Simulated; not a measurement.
```cif
data_te2mo
_symmetry_space_group_name_H-M 'P 1'
_symmetry_Int_Tables_number 1
_cell_length_a 3.4387
_cell_length_b 3.4387
_cell_length_c 51.0974
_cell_angle_alpha 90.000
_cell_angle_beta 90.000
_cell_angle_gamma 120.000
_cell_volume 523.27
loop_
_atom_site_label
_atom_site_type_symbol
_atom_site_fract_x
_atom_site_fract_y
_atom_site_fract_z
_atom_site_occupancy
Te1 Te 0.33333 0.66667 0.39924 1
Mo2 Mo 0.00000 0.00000 0.43474 1
Te3 Te 0.33333 0.66667 0.47032 1
Te4 Te 0.00000 0.00000 0.52968 1
Mo5 Mo 0.33333 0.66667 0.56526 1
Te6 Te 0.00000 0.00000 0.60076 1
_calc_subject 'The 2H-MoTe2 bilayer (2H stacking) between two gates'
_calc_method 'plane-wave DFT, PBEsol-D3(BJ), built-in PAW (and 2 further levels or steps)'
_calc_program 'unnamed code'
_calc_settings_of_one_run 'cutoff 420 eV, 24×24×1 k-mesh, Fermi-Dirac occupations, smearing width 0.02585 eV, 2 layers, stack 2H-MoTe2 bilayer (2H stacking), gates two, opposite, displacement field 0, distance from the layer to a gate 4 Å'
_calc_cost '9 runs, 28 min in all on 4 threads of Arm Neoverse V2, shared host (the runs of this entry)'
_calc_notes 'The program’s warnings: xc potential rough in thin density. Spin-orbit coupling is left out, which matters for the bands of elements this heavy.'
_calc_gap_with_uncharged_gates '0.652 eV'
_calc_electrostatic_distance_between_the_gates '6.09 Å'
_calc_geometric_distance_between_the_gates '18.3 Å'
_calc_gap_at_5p43_v_nm '0.624 eV'
```

[Logs are printed without paths, hosts, clocks, repeated set-up lines and the standing remarks that a program may print on its own settings, such as how far it seeks lower states.]

[Hosts, paths, dates, database ids (printed as entryN), source tags and the programs' standing remarks are cut or masked in the printed files.]

[Maps of the electrostatic potential energy from the program leave out the sawtooth potential of an applied field or a dipole correction, so their vacuum need not be flat; planar profiles and work functions include it.]
